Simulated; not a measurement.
# Minibands of GaN/AlN superlattices

Aim: gap, minibands and decay constants of GaN/AlN superlattices of several periods. The crystals are GaN zinc blende(111) and AlN zinc blende(111), on a common net of side 3.111 Å (-3.3 % and +0.0 % against typed lattice constants near PBE's). Layer spacings come from each crystal relaxed along the normal on that net, and the joins take the mean spacing. The stacks are then relaxed. The first steps treat the bulk crystals alone. LDA has lattice constants of its own, so the true strain differs.

Program: an electronic-structure code. Level of theory: LDA DFT, plane waves, PAW files, in the first sound run; inputs show where later runs differ. Results are calculated unless marked as measured.

## 1. The structure

The structure is trigonal, space group R3m (No. 160). Conventional cell: a = 3.111 Å, b = 3.111 Å, c = 8.063 Å, α = 90.00°, β = 90.00°, γ = 120.00°. Nearest to Ga lie 4 N at 1.92 to 2.02 Å. Nearest to N lie 4 Ga at 1.92 to 2.02 Å. Farther neighbours and most contacts between anions are not listed.

As a file:

```cif
data_structure
_symmetry_space_group_name_H-M 'P 1'
_symmetry_Int_Tables_number 1
_cell_length_a 3.1110
_cell_length_b 3.1110
_cell_length_c 8.0632
_cell_angle_alpha 90.000
_cell_angle_beta 90.000
_cell_angle_gamma 120.000
_cell_volume 67.58
loop_
_atom_site_label
_atom_site_type_symbol
_atom_site_fract_x
_atom_site_fract_y
_atom_site_fract_z
_atom_site_occupancy
Ga1 Ga 0.00000 0.00000 0.00000 1
N2 N 0.00000 0.00000 0.25000 1
Ga3 Ga 0.33333 0.66667 0.33333 1
N4 N 0.33333 0.66667 0.58333 1
Ga5 Ga 0.66667 0.33333 0.66667 1
N6 N 0.66667 0.33333 0.91667 1
```

## 2. Relaxing along the normal, strain -0.0331, crystal GaN zinc blende(111)

The crystal is held to the common net and relaxed along the normal.

The input, input.yaml:

```yaml
crystal:
  lattice:
    - [3.111, 0.0, 0.0]
    - [-1.5555, 2.6942050312, 0.0]
    - [0.0, 0.0, 8.0631591837]
  atoms:
    - { symbol: Ga, position: [0.0, 0.0, 0.0] }
    - { symbol: "N", position: [0.0, 0.0, 0.25] }
    - { symbol: Ga, position: [0.3333333333, 0.6666666667, 0.3333333333] }
    - { symbol: "N", position: [0.3333333333, 0.6666666667, 0.5833333333] }
    - { symbol: Ga, position: [0.6666666667, 0.3333333333, 0.6666666667] }
    - { symbol: "N", position: [0.6666666667, 0.3333333333, 0.9166666667] }
kpoints:
  mp_grid: { grid: [8, 8, 4] }
scf:
  occupations: { method: fixed }
  max_iter: 120
hamiltonian:
  xc: lda
output: {}
relax:
  f_tol: 0.01
  max_steps: 40
  cell: { fix: [a, b, angles] }
```

The run is started by

```bash
$ dft run input.yaml --threads 4 --pin off --max-ram 8192MiB --backend cpu --events-out ev --progress --plain --runs-dir out
```

Numbers of over 12 decimals in the logs are rounded to 6 here.

Output:

```text
Engine: dft, aarch64-unknown-linux-gnu
Pseudopotentials: kind: paw
Pseudopotential: Ga, paw, valence charge 13, recommended cutoff 420 eV (normal), Ga.paw
Pseudopotential: N, paw, valence charge 5, recommended cutoff 420 eV (normal), N.paw
Functional definition: SPW92
  exchange = slater_x
  correlation = pw_c
Crystal: 6 atoms, lattice volume = 67.583 Å³
Basis set: ecut = 420 eV, 1335 PW (Γ)
Bands: 33, of which v1, the nominal top of the filled ones, is band 27 counted from 1 (26 counted from 0)
Symmetry: 18 space group operations
Space group: R3m (ITA 160), of the structure as read, at distance tolerance 4.1e-5 Å
k-points: 35 of 256 (time reversal used)
Non-local potential: Ga, projectors of the file, l = 0: 2, l = 1: 2, l = 2: 3, l = 3: 1
Non-local potential: N, projectors of the file, l = 0: 2, l = 1: 2, l = 2: 1
PAW form: soft (Blöchl's): semilocal exchange-correlation on the pseudo side does not see the compensation charge
PAW frozen core: Ga, regenerated for the run's functional, and the local potential with it (the file was generated under x = pbe(κ = 0.804, μ = 0.219515), c = pbe(β = 0.066725))
PAW frozen core: N, regenerated for the run's functional, and the local potential with it (the file was generated under x = pbe(κ = 0.804, μ = 0.219515), c = pbe(β = 0.066725))
PAW one-centre angular grid: Ga, 590 points (default); XC on 64 Gauss nodes
PAW one-centre angular grid: N, 110 points (default); XC on 64 Gauss nodes
Initial density: superposition of atomic densities (neutral atoms: chi_scale 0, normalization atom), corrected by the library's trained network
Initial wavefunctions: pseudopotential atomic-orbital guess
Functional: x = slater, c = lda
SCF iter   1: F=—  HF=-12246.099127 eV  |F-HF|=—  |Δ(HF+E_count)|=         —  Δρ=1.31e-2  dr2=1.09e-1  ethr=1.77e-3  ⟨swp⟩=5.0  Hψ=3792  notcnv=0  defer=133
preconditioner: auto → Resta (q_TF=auto, 2.628 Å⁻¹)  ε∞=5.0  [insulator: Δε(μ)=1.559 eV  Ē_g=16.516 eV  n_scr=24 (ndim 8)  ℏωp=33.2 eV  f_vac=0.000  ε∞_Penn≈5.0]
SCF iter   2: F=—  HF=-12246.068214 eV  |F-HF|=—  |Δ(HF+E_count)|=   3.09e-2  Δρ=3.59e-3  dr2=4.90e-3  ethr=2.02e-4  ⟨swp⟩=2.1  Hψ=1767  notcnv=0  defer=134
SCF iter   3: F=—  HF=-12246.066810 eV  |F-HF|=—  |Δ(HF+E_count)|=   1.40e-3  Δρ=1.59e-3  dr2=8.38e-4  ethr=9.08e-6  ⟨swp⟩=2.1  Hψ=1356  notcnv=0  defer=100
automatic band count: iteration 3 solves 32 bands in place of 33: the levels show a gap, and the empty bands left out lie too high to hold charge; the band table lists the bands solved (type scf.n_extra_bands for more)
SCF iter   4: F=—  HF=-12246.066509 eV  |F-HF|=—  |Δ(HF+E_count)|=   3.01e-4  Δρ=1.25e-4  dr2=6.65e-6  ethr=1.55e-6  ⟨swp⟩=2.4  Hψ=1706  notcnv=0  defer=95
SCF iter   5: F=—  HF=-12246.066511 eV  |F-HF|=—  |Δ(HF+E_count)|=   2.25e-6  Δρ=3.58e-5  dr2=6.06e-7  ethr=1.23e-8  ⟨swp⟩=2.0  Hψ=1785  notcnv=0  defer=14
SCF iter   6: F=—  HF=-12246.066511 eV  |F-HF|=—  |Δ(HF+E_count)|=   4.16e-7  Δρ=1.33e-5  dr2=9.54e-8  ethr=1.85e-10  ⟨swp⟩=4.9  Hψ=4501  notcnv=0
SCF iter   7: F=-12246.066511 eV  HF=-12246.066511 eV  |F-HF|=1.06e-8  |Δ(HF+E_count)|=   4.29e-8  Δρ=5.45e-6  dr2=1.77e-8  ethr=1.77e-10  ⟨swp⟩=4.0  Hψ=4012  notcnv=0
SCF 1 converged in 7 iterations: F = -12246.066511 eV  dr2 = 1.77e-8
  greatest PAW one-centre occupation: 0.996 electrons in one spin orbital (limit 2), on the Ga atom at site 4 (counted from 0), in its partial waves of l = 2
relax step   1: F+E_penalty+E_count = -12246.06651083 eV  Δ(F+E_penalty+E_count) = +0.000e0 eV  max|allowed force component| = 3.873e-1 eV/Å  Δτ_max = 0.0000 Å  P = -2.758 GPa  Ω = 67.583 Å³  fix = [a, b, alpha, beta, gamma]  reactions: a +4.191, b +4.191 GPa  (7 SCF iters, dr2 threshold 1.00e-7 eV, accepted)
Crystal: 6 atoms, lattice volume = 65.675 Å³
Basis set: ecut = 420 eV, 1275 PW (Γ)
Initial density: handed on by an earlier stage of this run
Initial wavefunctions: those handed on with the density
iter 1 solved again at ethr=4.92e-5 eV; its pass at ethr=3.10e-3 eV (dr2=2.65e-2 eV) is discarded
SCF iter   1: F=—  HF=-12246.206217 eV  |F-HF|=—  |Δ(HF+E_count)|=         —  Δρ=6.57e-3  dr2=2.68e-2  ethr=4.92e-5  ⟨swp⟩=1.1  Hψ=5602  notcnv=0  defer=57
automatic band count: iteration 1 solves 31 bands in place of 33: the levels show a gap, and the empty bands left out lie too high to hold charge; the band table lists the bands solved (type scf.n_extra_bands for more)
preconditioner: auto → Resta (q_TF=auto, 2.641 Å⁻¹)  ε∞=5.4  [insulator: Δε(μ)=2.008 eV  Ē_g=16.019 eV  n_scr=24 (ndim 8)  ℏωp=33.7 eV  f_vac=0.000  ε∞_Penn≈5.4]
SCF iter   2: F=—  HF=-12246.198391 eV  |F-HF|=—  |Δ(HF+E_count)|=   7.83e-3  Δρ=2.08e-3  dr2=1.92e-3  ethr=4.92e-5  ⟨swp⟩=2.0  Hψ=1474  notcnv=0  defer=66
SCF iter   3: F=—  HF=-12246.197878 eV  |F-HF|=—  |Δ(HF+E_count)|=   5.13e-4  Δρ=9.82e-4  dr2=4.50e-4  ethr=3.56e-6  ⟨swp⟩=2.3  Hψ=1779  notcnv=0  defer=66
SCF iter   4: F=—  HF=-12246.197757 eV  |F-HF|=—  |Δ(HF+E_count)|=   1.21e-4  Δρ=1.63e-4  dr2=1.40e-5  ethr=8.33e-7  ⟨swp⟩=2.7  Hψ=2067  notcnv=0  defer=37
SCF iter   5: F=—  HF=-12246.197750 eV  |F-HF|=—  |Δ(HF+E_count)|=   7.03e-6  Δρ=8.60e-5  dr2=2.71e-6  ethr=2.60e-8  ⟨swp⟩=2.0  Hψ=2023  notcnv=0  defer=27
SCF iter   6: F=-12246.197749 eV  HF=-12246.197749 eV  |F-HF|=7.57e-10  |Δ(HF+E_count)|=   6.90e-7  Δρ=2.41e-5  dr2=2.23e-7  ethr=1.11e-9  ⟨swp⟩=4.6  Hψ=4212  notcnv=0
SCF 2 converged in 6 iterations: F = -12246.197749 eV  dr2 = 2.23e-7
relax step   2: F+E_penalty+E_count = -12246.19774884 eV  Δ(F+E_penalty+E_count) = -1.312e-1 eV  max|allowed force component| = 3.829e-1 eV/Å  Δτ_max = 0.0050 Å  P = +2.548 GPa  Ω = 65.675 Å³  energy of the carried Pulay correction = +7.828e-3 eV  fix = [a, b, alpha, beta, gamma]  reactions: a +6.653, b +6.653 GPa  (6 SCF iters, dr2 threshold 6.00e-7 eV, accepted)
Crystal: 6 atoms, lattice volume = 64.862 Å³
Basis set: ecut = 420 eV, 1249 PW (Γ)
iter 1 solved again at ethr=9.74e-6 eV; its pass at ethr=3.10e-3 eV (dr2=5.26e-3 eV) is discarded
SCF iter   1: F=—  HF=-12246.225013 eV  |F-HF|=—  |Δ(HF+E_count)|=         —  Δρ=2.98e-3  dr2=5.63e-3  ethr=9.74e-6  ⟨swp⟩=2.3  Hψ=5526  notcnv=0  defer=64
automatic band count: iteration 1 solves 31 bands in place of 33: the levels show a gap, and the empty bands left out lie too high to hold charge; the band table lists the bands solved (type scf.n_extra_bands for more)
preconditioner: auto → Resta (q_TF=auto, 2.646 Å⁻¹)  ε∞=5.4  [insulator: Δε(μ)=2.086 eV  Ē_g=16.101 eV  n_scr=24 (ndim 8)  ℏωp=33.9 eV  f_vac=0.000  ε∞_Penn≈5.4]
SCF iter   2: F=—  HF=-12246.223232 eV  |F-HF|=—  |Δ(HF+E_count)|=   1.78e-3  Δρ=1.03e-3  dr2=5.80e-4  ethr=9.74e-6  ⟨swp⟩=2.0  Hψ=1474  notcnv=0  defer=66
SCF iter   3: F=—  HF=-12246.223050 eV  |F-HF|=—  |Δ(HF+E_count)|=   1.82e-4  Δρ=4.22e-4  dr2=9.15e-5  ethr=1.07e-6  ⟨swp⟩=2.3  Hψ=2022  notcnv=0  defer=61
SCF iter   4: F=—  HF=-12246.223029 eV  |F-HF|=—  |Δ(HF+E_count)|=   2.14e-5  Δρ=9.59e-5  dr2=5.27e-6  ethr=1.69e-7  ⟨swp⟩=2.0  Hψ=1962  notcnv=0  defer=67
SCF iter   5: F=—  HF=-12246.223026 eV  |F-HF|=—  |Δ(HF+E_count)|=   2.58e-6  Δρ=4.62e-5  dr2=9.38e-7  ethr=1.11e-9  ⟨swp⟩=5.1  Hψ=5011  notcnv=0
SCF iter   6: F=-12246.223026 eV  HF=-12246.223026 eV  |F-HF|=2.06e-8  |Δ(HF+E_count)|=   4.38e-7  Δρ=1.58e-5  dr2=1.23e-7  ethr=1.11e-9  ⟨swp⟩=4.6  Hψ=4161  notcnv=0
SCF 3 converged in 6 iterations: F = -12246.223026 eV  dr2 = 1.23e-7
relax step   3: F+E_penalty+E_count = -12246.22302582 eV  Δ(F+E_penalty+E_count) = -2.528e-2 eV  max|allowed force component| = 1.570e-1 eV/Å  Δτ_max = 0.0056 Å  P = +4.996 GPa  Ω = 64.862 Å³  energy of the carried Pulay correction = +1.123e-2 eV  fix = [a, b, alpha, beta, gamma]  reactions: a +7.120, b +7.120 GPa  (6 SCF iters, dr2 threshold 6.00e-7 eV, accepted)
[...]
relax step   4: F+E_penalty+E_count = -12246.22602591 eV  Δ(F+E_penalty+E_count) = -3.000e-3 eV  max|allowed force component| = 2.040e-3 eV/Å  Δτ_max = 0.0075 Å  P = +4.101 GPa  Ω = 65.100 Å³  energy of the carried Pulay correction = +1.023e-2 eV  fix = [a, b, alpha, beta, gamma]  reactions: a +6.161, b +6.161 GPa  (5 SCF iters, dr2 threshold 6.00e-7 eV, accepted)
[...]
relax step   5: F+E_penalty+E_count = -12246.21847169 eV  Δ(F+E_penalty+E_count) = +7.554e-3 eV  max|allowed force component| = 3.138e-3 eV/Å  Δτ_max = 0.0000 Å  P = +3.940 GPa  Ω = 65.100 Å³  fix = [a, b, alpha, beta, gamma]  reactions: a +6.069, b +6.069 GPa  stress off target by 3.17e-1 GPa on what of the cell is left free  SCF on the basis re-selected at this cell (its energy is not comparable with the rows above)  (6 SCF iters)
[...]
relax step   6: F+E_penalty+E_count = -12246.21869612 eV  Δ(F+E_penalty+E_count) = -2.244e-4 eV  max|allowed force component| = 2.517e-5 eV/Å  Δτ_max = 0.0001 Å  P = +4.089 GPa  Ω = 65.057 Å³  energy of the carried Pulay correction = +1.828e-4 eV  fix = [a, b, alpha, beta, gamma]  reactions: a +6.132, b +6.132 GPa  (4 SCF iters, dr2 threshold 2.52e-7 eV, accepted)
iter 1 solved again at ethr=1.67e-8 eV; its pass at ethr=3.10e-3 eV (dr2=9.00e-6 eV) is discarded
SCF iter   1: F=—  HF=-12246.218599 eV  |F-HF|=—  |Δ(HF+E_count)|=         —  Δρ=5.78e-6  dr2=1.40e-8  ethr=1.67e-8  ⟨swp⟩=3.1  Hψ=7097  notcnv=0  defer=136
preconditioner: auto → Resta (q_TF=auto, 2.645 Å⁻¹)  ε∞=5.0  [insulator: Δε(μ)=2.026 eV  Ē_g=16.835 eV  n_scr=24 (ndim 8)  ℏωp=33.8 eV  f_vac=0.000  ε∞_Penn≈5.0]
SCF iter   2: F=—  HF=-12246.218598 eV  |F-HF|=—  |Δ(HF+E_count)|=   1.13e-6  Δρ=2.70e-6  dr2=3.23e-9  ethr=2.59e-11  ⟨swp⟩=2.1  Hψ=2042  notcnv=0  defer=55
SCF iter   3: F=—  HF=-12246.218598 eV  |F-HF|=—  |Δ(HF+E_count)|=  2.46e-10  Δρ=1.64e-6  dr2=1.31e-9  ethr=5.97e-12  ⟨swp⟩=2.3  Hψ=1911  notcnv=0  defer=55
SCF iter   4: F=—  HF=-12246.218598 eV  |F-HF|=—  |Δ(HF+E_count)|=  1.95e-10  Δρ=3.94e-7  dr2=7.24e-11  ethr=2.42e-12  ⟨swp⟩=2.0  Hψ=2046  notcnv=0  defer=55
SCF iter   5: F=-12246.218598 eV  HF=-12246.218598 eV  |F-HF|=3.64e-12  |Δ(HF+E_count)|=    0.00e0  Δρ=7.06e-8  dr2=2.79e-12  ethr=1.00e-12  ⟨swp⟩=4.0  Hψ=3826  notcnv=0
SCF 7 converged in 5 iterations: F = -12246.218598 eV  dr2 = 2.79e-12
relax step   7: F+E_penalty+E_count = -12246.21859757 eV  Δ(F+E_penalty+E_count) = +9.855e-5 eV  max|allowed force component| = 3.693e-5 eV/Å  Δτ_max = 0.0000 Å  P = +4.087 GPa  Ω = 65.057 Å³  fix = [a, b, alpha, beta, gamma]  reactions: a +6.132, b +6.132 GPa  stress off target by 3.59e-3 GPa on what of the cell is left free  SCF on the basis re-selected at this cell (its energy is not comparable with the rows above)  (5 SCF iters)
basis re-selected at this cell: Δ(F+E_penalty+E_count) = +9.855e-5 eV, ΔP = -0.002 GPa vs the last step (what re-selecting the basis moved, of the pressure what is left beyond the Pulay correction that the steps carried, after the strain that the cell walked since its last selection, with what the two solves' SCF thresholds leave and, on support functions, any second-order correction that the steps lacked; it is no m [...]
SCF converged after 5 iterations
Free energy (F): -12246.218598 eV
Harris-Foulkes:  -12246.218598 eV  (|F-HF|=3.64e-12)
Internal energy: -12246.218598 eV  (E = F + TS)
E sigma→0 (E₀):  -12246.218598 eV
Fermi energy:    10.172387 eV
--- Per-component energies (eV) ---
  E_band       = 0.612910
  E_kinetic    = 746.442279
  E_local      = -5732.058895  (includes V_loc(G=0)·N_el)
  E_nonlocal   = 1433.199525
  E_hartree    = 2640.006786
  E_xc         = -385.695325
  E_vxc        = -405.394237  (∫ρ·V_xc dr)
  E_paw        = -6104.755863  (= ΣΔE_a)
  E_vpaw       = -1321.589250  (= ΣTr[D̂ρ^β])
  E_aug_tail   = 0.000003  (compensation charges beyond the density's cutoff)
  E_ewald      = -4848.782679
  E_core_change = 5.425572  (= ΣΔE_core)
  E_smearing   = -0.000000  (= −TS)
  E_closure    = -0.000000  (closes the sum)
  Σ components = -12246.218598   (vs F -12246.218598, Δ=0.00e0)
--- Forces (eV/Å), atoms counted from 1 ---
  atom   1  Ga    -0.00000000     0.00000000     0.00003764
  atom   2  N      0.00000000    -0.00000000    -0.00003621
  atom   3  Ga     0.00000000     0.00000000     0.00003764
  atom   4  N      0.00000000    -0.00000000    -0.00003621
  atom   5  Ga    -0.00000000     0.00000000     0.00003764
  atom   6  N      0.00000000    -0.00000000    -0.00003621
  max |Σ_I F_I| component: 4.30e-6 eV/Å
--- Stress (GPa, compression-positive) ---
        6.131589      -0.000000      -0.000000
       -0.000000       6.131589      -0.000000
       -0.000000      -0.000000      -0.003595
  P = ⅓ Tr σ = 4.0865 GPa (40.865 kbar)
--- Relaxed structure (5 steps of the walk, 5 accepted, 2 SCFs on fresh bases) ---
  F+E_penalty+E_count = -12246.21859757 eV   max|allowed force component| = 3.693e-5 eV/Å   (the final SCF, on the basis selected at the relaxed cell)
  cell:  # Å, volume = 65.0565 Å³
    - [3.111000, 0, 0]
    - [-1.555500, 2.694205, 0]
    - [0, 0, 7.761758]
  atoms:
    - { symbol: Ga, position: [3.280259622559076e-19, 0, 0.000987241] }
    - { symbol: N, position: [-3.2802596225590756e-19, 0, 0.249013] }
    - { symbol: Ga, position: [0.333333, 0.666667, 0.334321] }
    - { symbol: N, position: [0.333333, 0.666667, 0.582346] }
    - { symbol: Ga, position: [0.666667, 0.333333, 0.667654] }
    - { symbol: N, position: [0.666667, 0.333333, 0.915679] }
```

It took 19 s on 4 threads of Arm Neoverse N1, shared host; peak memory 0.36 GiB.

Step by step:

| step | energy less that of the first step (eV) | largest force component (eV/Å) | pressure (GPa) | volume (Å³) |
| --- | --- | --- | --- | --- |
| 1 | 0.0000 | 0.3873 | -2.76 | 67.58 |
| 2 | -0.1312 | 0.3829 | 2.55 | 65.68 |
| 3 | -0.1565 | 0.1570 | 5.00 | 64.86 |
| 4 | -0.1595 | 0.0020 | 4.10 | 65.10 |
| 5* | -0.1520 | 0.0031 | 3.94 | 65.10 |
| 6 | -0.1522 | 0.0000 | 4.09 | 65.06 |
| 7* | -0.1521 | 0.0000 | 4.09 | 65.06 |

Relaxation steps marked * repeat the geometry before them on a plane-wave basis chosen anew for their cell, so energy and pressure can jump there.

The run keeps the 18 symmetry operations that it works with, so distortions that break them were not tested.

| conventional cell, symmetrised | before | after | change |
| --- | --- | --- | --- |
| a (Å) | 3.111 | 3.111 | +0.0 % |
| b (Å) | 3.111 | 3.111 | +0.0 % |
| c (Å) | 8.063 | 7.762 | -3.7 % |
| volume (Å³/atom) | 11.26 | 10.84 | -3.7 % |

Final coordinates:

```xyz
6
Lattice="3.1110 0.0000 0.0000 -1.5555 2.6942 0.0000 0.0000 0.0000 7.7618" Properties=species:S:1:pos:R:3 pbc="T T T"
Ga    0.0000    0.0000    0.0077
N     0.0000    0.0000    1.9328
Ga    0.0000    1.7961    2.5949
N     0.0000    1.7961    4.5200
Ga    1.5555    0.8981    5.1822
N     1.5555    0.8981    7.1073
```

This step gave:

- free energy: -12246.2186 eV
- Fermi energy: 10.17 eV
- pressure: 4.087 GPa

The relaxation ends with a largest force component of 3.7e-5 eV/Å.

## 3. Band edges, strain -0.0331, crystal GaN zinc blende(111)

The band edges of this cell are searched, off the mesh as well.

The input, input.yaml:

```yaml
crystal:
  lattice:
    - [3.111, 0.0, 0.0]
    - [-1.5555, 2.6942050312, 0.0]
    - [0.0, 0.0, 7.7617579297]
  atoms:
    - { symbol: Ga, position: [0.0, 0.0, 0.0009872415] }
    - { symbol: "N", position: [0.0, 0.0, 0.2490127585] }
    - { symbol: Ga, position: [0.3333333333, 0.6666666667, 0.3343205748] }
    - { symbol: "N", position: [0.3333333333, 0.6666666667, 0.5823460918] }
    - { symbol: Ga, position: [0.6666666667, 0.3333333333, 0.6676539082] }
    - { symbol: "N", position: [0.6666666667, 0.3333333333, 0.9156794252] }
kpoints:
  mp_grid: { grid: [12, 12, 4] }
  band_path: { path: [VBM, CBM], npoints: 24 }
scf:
  occupations: { method: fixed }
  max_iter: 120
hamiltonian:
  xc: lda
output:
  eigenvalues: true
checkpoint:
  write: GaN.run
  compress: false
  write_wavefunctions: false
```

Output:

```text
[...]
Crystal: 6 atoms, lattice volume = 65.057 Å³
Basis set: ecut = 420 eV, 1249 PW (Γ)
Bands: 33, of which v1, the nominal top of the filled ones, is band 27 counted from 1 (26 counted from 0)
Symmetry: 18 space group operations
[...]
k-points: 69 of 576 (time reversal used)
[...]
SCF iter   1: F=—  HF=-12246.249710 eV  |F-HF|=—  |Δ(HF+E_count)|=         —  Δρ=1.29e-2  dr2=1.00e-1  ethr=1.77e-3  ⟨swp⟩=5.0  Hψ=7504  notcnv=0  defer=253
[...]
SCF iter   7: F=-12246.219094 eV  HF=-12246.219094 eV  |F-HF|=1.70e-8  |Δ(HF+E_count)|=   9.64e-8  Δρ=6.28e-6  dr2=2.20e-8  ethr=1.85e-10  ⟨swp⟩=8.0  Hψ=7886  notcnv=0
SCF 1 converged in 7 iterations: F = -12246.219094 eV  dr2 = 2.20e-8
[...]
NSCF: frozen V_eff on 34 k-points
[...]
SCF converged after 7 iterations
Free energy (F): -12246.219094 eV
[...]
Internal energy: -12246.219094 eV  (E = F + TS)
E sigma→0 (E₀):  -12246.219094 eV
Fermi energy:    10.172038 eV
[...]
--- Band table (eV; the first three rows and the last of 69) ---
  k-point 0: bands = [... 23 lower, 9.3915, 10.0369, 10.1720, 10.1720, 12.1986, 14.9995, 14.9995, 18.8198, ... 2 higher]
  k-point 1: bands = [... 23 lower, 9.6323, 9.6323, 10.0939, 10.0939, 12.8271, 14.5548, 15.1736, 18.8714, ... 2 higher]
  k-point 2: bands = [... 23 lower, 9.8911, 9.8911, 9.8911, 9.8911, 13.7882, 13.7882, 15.2115, 18.9120, ... 2 higher]
  k-point 68: bands = [... 23 lower, 6.1335, 7.5078, 7.5078, 7.5078, 16.5878, 16.5878, 16.5878, 17.8719, ... 2 higher]
```

It took 14 s on 4 threads; peak memory 0.39 GiB.

This step gave:

* free energy: -12246.2191 eV
* gap on the k-mesh: 2.027 eV
* gap on path: 2.027 eV, by band count; negative where bands overlap
* edge places on path: 0, 0 1/A along the path

Levels at VBM (eV): -5.76, -5.76, -0.78, -0.78, -0.78, -0.78, -0.14, 0.00, 0.00, 2.03, 4.83, 4.83.

The searched edges give 2.03 eV, as on the mesh.

[end of part 1 of 4]

[Logs are printed without paths, hosts, clocks, repeated set-up lines and the standing remarks that a program may print on its own settings, such as how far it seeks lower states.]

[Hosts, paths, dates, database ids (printed as entryN), source tags and the programs' standing remarks are cut or masked in the printed files.]
